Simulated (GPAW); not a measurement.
# Al chain with one Au atom in line: current against bias, fitted and tested on a withheld row

System: Al chain with one Au atom in line, 12 Al and 1 Au in the cell. Cell as run: a = 9.000, b = 9.000, c = 31.233 Å, angles 90.0, 90.0, 90.0°, 13 atoms. From the study “An Al chain with one Au atom in line: converging a transmission”.

Method: GPAW LCAO, PAW setups; Landauer transmission from Green's functions with principal layers (ASE), zero bias; GPAW LCAO, PAW setups; Landauer transmission from Green's functions with principal layers (ASE), zero bias (GPAW 26.7.0). Settings shared by all rows: szp(dzp) basis, PBE, grid spacing 0.2 Å, smearing width 0.1 eV, energies (-2, 2, 0.05) eV, broadening 0.0001 eV, 1×1×3 SCF mesh, 12 k-points along the leads, period 9.6 Å, temperature 77 K. The geometry was built from estimated bond lengths and not relaxed, so the numbers describe this model structure. The run had no spin polarisation, so a magnetic state, which chains and small molecules with open shells often have, wasn't tested. Spin-orbit coupling is left out, which matters for the heavy atoms here. The currents use the zero-bias T(E) throughout, which holds only while the bias is small against the distance to the nearest feature.

Current through one cell, from the zero-bias transmission. not self-consistent under bias; the bias window is split evenly.

Computed values, one withheld:

```csv
bias (V),current (μA)
0.1,5.04
0.2,9.82
0.5,20.87
1,31.72
1.5,?
2,56.27
```

Q: What current should the row at bias = 1.5 V hold? Fit a suitable law to the other rows.

**Law.** With a transmission fixed at zero bias and a window split evenly, the current is odd in the bias: the first term is the conductance and the next ones follow the change of the transmission across the window. In symbols, I = c1 V + c3 V³ + c5 V⁵, with current in μA.

**Fit.** Least squares on 5 rows gives c1 = 47.0578, c3 = -18.9486 and c5 = 3.5545.

```csv
bias (V),computed,fit,computed − fit
0.1,5.04,4.687,0.353
0.2,9.82,9.261,0.559
0.5,20.87,21.271,-0.401
1,31.72,31.664,0.056
2,56.27,56.271,-0.001
```

In this fit the linear term is a conductance of 0.607 G₀ (G₀ = 77.48 μS).

**Prediction.** At bias = 1.5 V the law predicts 33.627 μA. The computed value is 41.76 μA, 8.133 above the prediction (24.2 % of it). The row lies between fitted rows, so this is an interpolation. The miss is 23 times the rms residual of the fit, 0.347.

So the prediction fails: the law follows the fitted rows but not this one.

The run (GPAW, transmission, PBE, LCAO, Al12Au, 13 atoms, k-mesh 1×1×3, basis szp(dzp), transverse mesh 1×1) took 33 s on 2 threads of Arm Neoverse V2, shared host.

[Logs are printed without paths, hosts, clocks, repeated set-up lines and the standing remarks that a program may print on its own settings, such as how far it seeks lower states.]

[Hosts, paths, dates, database ids (printed as entryN), source tags and the programs' standing remarks are cut or masked in the printed files.]
